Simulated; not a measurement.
# SiC/HfB2: a contact from a semiconductor to a metal, part 5 of 5

Is SiC/HfB2 a contact for electrons or for holes? The semiconductor is SiC zinc blende(111), undoped, with its far face capped by hydrogen, and the metal is HfB2 AlB2(0001), with SiC wurtzite(0001) between them (whole bilayers). After relaxation the nearest pair at the metal is B–Si at 2.69 Å, at a slant, too long for a bond. The common net has a side of 3.094 Å, which strains the semiconductor by -0.1 %, the layer between by +0.1 % and the metal by -1.8 %, against typed lattice constants near PBE's. The first steps treat the bulk crystals alone.

PBE DFT, plane waves, PAW files (the session's first sound run).

So far, channels of the lower lead: step 6 (the contact's transmission, atomic planes in the barrier …) 0.00926.

## (8) The same cell, other settings

This step: PBE DFT, plane waves, PAW files; ballistic transmission by layer matching between semi-infinite leads; changed: output.transmission.kmesh = [27, 27], output.transmission.leads = null.

This run repeats an earlier one, its twin (the mis run, 8 atomic planes between the electrodes), with two settings changed (output.transmission.kmesh, output.transmission.leads; files written aside). It is meant to test whether the mesh across the current is converged and whether the program finds a usable lead, or takes the one named. Where the input is shown as a difference, that is against the step before, not the twin.

The input, input.yaml:

```yaml
crystal:
  lattice:
    - [3.094, 0.0, 0.0]
    - [-1.547, 2.6794825993, 0.0]
    - [0.0, 0.0, 62.5167970067]
  atoms:
    - { symbol: C, position: [0.66666667, 0.33333333, 0.1295651791] }
    - { symbol: Si, position: [0.0, 0.0, 0.1396831609] }
    - { symbol: C, position: [0.0, 0.0, 0.1700195933] }
    - { symbol: Si, position: [0.33333333, 0.66666667, 0.1801375751] }
    - { symbol: C, position: [0.33333333, 0.66666667, 0.2104740076] }
    - { symbol: Si, position: [0.66666667, 0.33333333, 0.2205919894] }
    - { symbol: C, position: [0.66666667, 0.33333333, 0.2509284218] }
    - { symbol: Si, position: [0.0, 0.0, 0.2610464036] }
    - { symbol: C, position: [0.0, 0.0, 0.291382836] }
    - { symbol: Si, position: [0.33333333, 0.66666667, 0.3015008179] }
    - { symbol: C, position: [0.33333333, 0.66666667, 0.3318372503] }
    - { symbol: Si, position: [0.66666667, 0.33333333, 0.3419552321] }
    - { symbol: C, position: [0.66666667, 0.33333333, 0.3722865006] }
    - { symbol: Si, position: [0.0, 0.0, 0.3824123321] }
    - { symbol: C, position: [0.0, 0.0, 0.4127572193] }
    - { symbol: Si, position: [0.33333333, 0.66666667, 0.4229657677] }
    - { symbol: C, position: [0.33333333, 0.66666667, 0.4533829618] }
    - { symbol: Si, position: [0.0, 0.0, 0.4635620522] }
    - { symbol: C, position: [0.0, 0.0, 0.4939710679] }
    - { symbol: Si, position: [0.33333333, 0.66666667, 0.5041612766] }
    - { symbol: C, position: [0.33333333, 0.66666667, 0.5346478791] }
    - { symbol: Si, position: [0.0, 0.0, 0.5458601747] }
    - { symbol: B, position: [0.33333333, 0.66666667, 0.5791444073] }
    - { symbol: B, position: [0.66666667, 0.33333333, 0.5779892277] }
    - { symbol: Hf, position: [0.0, 0.0, 0.6065278789] }
    - { symbol: B, position: [0.33333333, 0.66666667, 0.6347742762] }
    - { symbol: B, position: [0.66666667, 0.33333333, 0.6347742762] }
    - { symbol: Hf, position: [0.0, 0.0, 0.6629138113] }
    - { symbol: B, position: [0.33333333, 0.66666667, 0.6910533464] }
    - { symbol: B, position: [0.66666667, 0.33333333, 0.6910533464] }
    - { symbol: Hf, position: [0.0, 0.0, 0.7191928815] }
    - { symbol: B, position: [0.33333333, 0.66666667, 0.7473324166] }
    - { symbol: B, position: [0.66666667, 0.33333333, 0.7473324166] }
    - { symbol: Hf, position: [0.0, 0.0, 0.7754719517] }
    - { symbol: B, position: [0.33333333, 0.66666667, 0.8036114868] }
    - { symbol: B, position: [0.66666667, 0.33333333, 0.8036114868] }
    - { symbol: Hf, position: [0.0, 0.0, 0.8317510219] }
    - { symbol: B, position: [0.33333333, 0.66666667, 0.859890557] }
    - { symbol: B, position: [0.66666667, 0.33333333, 0.859890557] }
    - { symbol: Hf, position: [0.0, 0.0, 0.8880300921] }
    - { symbol: H, position: [0.66666667, 0.33333333, 0.1119699079] }
kpoints:
  mp_grid: { grid: [12, 12, 1] }
scf:
  occupations: { method: fermi_dirac, width: 0.1 }
  max_iter: 150
hamiltonian:
  xc: pbe
efield:
  axis: 3
  dipole_correction: true
output:
  transmission: { kmesh: [27, 27], e_range: [-2.5, 2.5], de: 0.05 }
  dos: { projected: true, e_range: [-6, 5], de: 0.05 }
  write_potential: true
  write_density: true
  volumetric_format: npy
```

Command:

```sh
$ dft run input.yaml --threads 4 --pin off --max-ram 10240MiB --backend cpu --events-out ev --progress --plain --runs-dir out
```

Numbers of over 12 decimals in the logs are rounded to 6 here.

Output:

```text
[...]
Crystal: 41 atoms, lattice volume = 518.284 Å³
Basis set: ecut = 420 eV, 10061 PW (Γ)
Bands: 182, of which v1, the nominal top of the filled ones, is band 141 counted from 1 (140 counted from 0)
Symmetry: 6 space group operations
[...]
k-points: 19 of 144 (time reversal used)
[...]
SCF iter   1: F=—  HF=-105987.436597 eV  |F-HF|=—  |Δ(HF+E_count)|=         —  Δρ=4.62e-3  dr2=3.68e0  ethr=1.77e-3  p=-0.175 e·Å  D=-6.11e-2 V/Å  ΔV_dip=3.82 eV  dr2_dipole=6.47e0  V_vac-E_F(+/−)=5.49/1.72 eV  ⟨swp⟩=8.8  Hψ=18822  notcnv=0  defer=195
[...]
SCF iter  14: F=-105987.311717 eV  HF=-105987.311717 eV  |F-HF|=2.23e-9  |Δ(HF+E_count)|=   1.38e-9  Δρ=1.17e-6  dr2=1.38e-8  ethr=3.56e-11  p=-0.077 e·Å  D=-2.71e-2 V/Å  ΔV_dip=1.69 eV  dr2_dipole=1.72e-11  V_vac-E_F(+/−)=4.58/2.94 eV  ⟨swp⟩=20.1  Hψ=13970  notcnv=0
[...]
SCF 1 converged in 14 iterations: F = -105987.311717 eV  dr2 = 1.38e-8
[...]
transmission: 984 of 9825 steps passed
transmission: 1965 of 9825 steps passed
[...]
transmission: 9825 of 9825 steps passed
[...]
SCF converged after 14 iterations
Free energy (F): -105987.311717 eV
[...]
Internal energy: -105987.192762 eV  (E = F + TS)
E sigma→0 (E₀):  -105987.252239 eV
Entropy (-TS):   -0.118955 eV (-2.901 meV/atom)
Fermi energy:    10.965360 eV
Dipole field:    D = -0.027054 V/Å  (p = -0.077488 e·Å, saw-weighted, corrected)
Work function:   Φ+ = 4.5788 eV (in doubt: plateau slope 3.4e-1 eV/Å)   Φ− = 2.9389 eV
[...]
--- Band table (eV; the first three rows and the last of 19) ---
  k-point 0: bands = [... 137 lower, 10.7210, 11.3413, 11.7743, 11.7743, 12.1063, 12.1390, 12.1390, 12.2659, ... 37 higher]
  k-point 1: bands = [... 137 lower, 10.6231, 11.1494, 11.6095, 11.6762, 12.1728, 12.2512, 12.2975, 12.4980, ... 37 higher]
  k-point 2: bands = [... 137 lower, 10.2703, 10.4069, 10.8261, 10.8863, 12.1174, 12.3800, 12.5789, 12.8195, ... 37 higher]
  k-point 18: bands = [... 137 lower, 8.3072, 9.6650, 10.2788, 11.1451, 11.1452, 11.5558, 12.9138, 13.0929, ... 37 higher]
--- Transmission ---
  basis      : 73 plane waves across, 93 finite elements along
  points     : 75, standing for a mesh of 27 x 27
[...]
channels       : 0.000000e0 a spin
[...]
slowest decay  : 0.0864 /Å at (0.4815, 0.0000)
  crystal 1  : Hf1B2, at the sites [30, 33], period 3.5184 Å, over 18.76 Å; its Hamiltonian steps by up to 72.4 meV: too much for a lead, lay more layers or, if its atoms are ordered, name the step of that order
[...]
channels       : 2.894376e-1 a spin
[...]
slowest decay  : 0.0134 /Å at (0.2222, 0.1852)
  junction   : crystal 0 to crystal 1, 19.48 to 43.38 Å
    transmission   : 0.000000e0 a spin
[...]
junction   : crystal 0 to crystal 0, 19.48 to 79.47 Å
    transmission   : 0.000000e0 a spin
[...]
junction   : crystal 1 to crystal 0, 46.90 to 79.47 Å
    transmission   : 0.000000e0 a spin
[...]
junction   : crystal 1 to crystal 1, 46.90 to 105.90 Å
    transmission   : 5.088885e-16 a spin
[...]
```

Run time: 9.1 min. Hardware: 4 threads of Arm Neoverse V1, shared host; peak memory 3.3 GiB; 35 min of CPU time.

Residual by cycle:

cycle, log10 residual and a bar from the least value:
```
        1        0.6 ##############################
        2       -0.1 ############################
        3       -1.1 ########################
        5       -2.0 #####################
        6       -2.6 ###################
        7       -3.3 ################
        8       -3.7 ###############
        9       -4.5 ############
       10       -5.1 ##########
       12       -6.1 ######
       13       -6.8 ####
       14       -7.9
```

The run finished with changed settings (output.transmission.kmesh = [27, 27] and output.transmission.leads = null); it serves as a test.

The mean transmission between -2.50 and +2.50 eV is 0.0453 against 0.0442 in the twin: a change of +2 %, at 2.3 times the CPU time.

Side by side:

```csv
quantity,this run,sound run,difference
channels of the upper lead,0.28944,0.24383,0.0456
potential step in the upper lead (meV),72.4,66.5,5.90
```

The two runs differ clearly in the channels of the upper lead: 0.289 against 0.244.

## (9) What came out

```yaml
valence_edge_of_the_semiconductor_lead_against_the_fermi_level_8_planes: -1.30 eV
conduction_edge_of_the_semiconductor_lead_against_the_fermi_level_8_planes: +0.10 eV
valence_edge_of_the_semiconductor_lead_against_the_fermi_level_16_planes: -1.40 eV
conduction_edge_of_the_semiconductor_lead_against_the_fermi_level_16_planes: +0.00 eV
valence_edge_of_the_semiconductor_lead_against_the_fermi_level_lda: -1.25 eV
conduction_edge_of_the_semiconductor_lead_against_the_fermi_level_lda: +0.10 eV
```

In words: The metal's Fermi level lies in the gap of the semiconductor, 0.10 eV under the first conduction channel and 1.30 eV over the last valence one, as read in the lead, away from the contact; bands can bend on the way there. The edges are read from the typed mesh and energy grid, to 0.05 eV at best. Adding 8 atomic planes to the layer under the metal moves the conduction edge by -0.10 eV. The added planes are copies of a relaxed pair, not bulk, so this is no clean test of a field. LDA moves the edges to -1.25 and +0.10 eV, 1.35 eV apart on the grid against 1.40 eV. The semiconductor is undoped and only a few nanometres thick, with its far face capped by hydrogen. A semilocal functional narrows gaps, and the two barriers add up to the gap, so their sum is too small. No spin-orbit coupling, phonons, disorder or image charges enter; the interfaces are ordered, one cell wide and lattice-matched by strain. Semilocal gaps are too small, which can bring a band edge of the barrier nearer to the Fermi level than it is.

[Logs are printed without paths, hosts, clocks, repeated set-up lines and the standing remarks that a program may print on its own settings, such as how far it seeks lower states.]

[Hosts, paths, dates, database ids (printed as entryN), source tags and the programs' standing remarks are cut or masked in the printed files.]
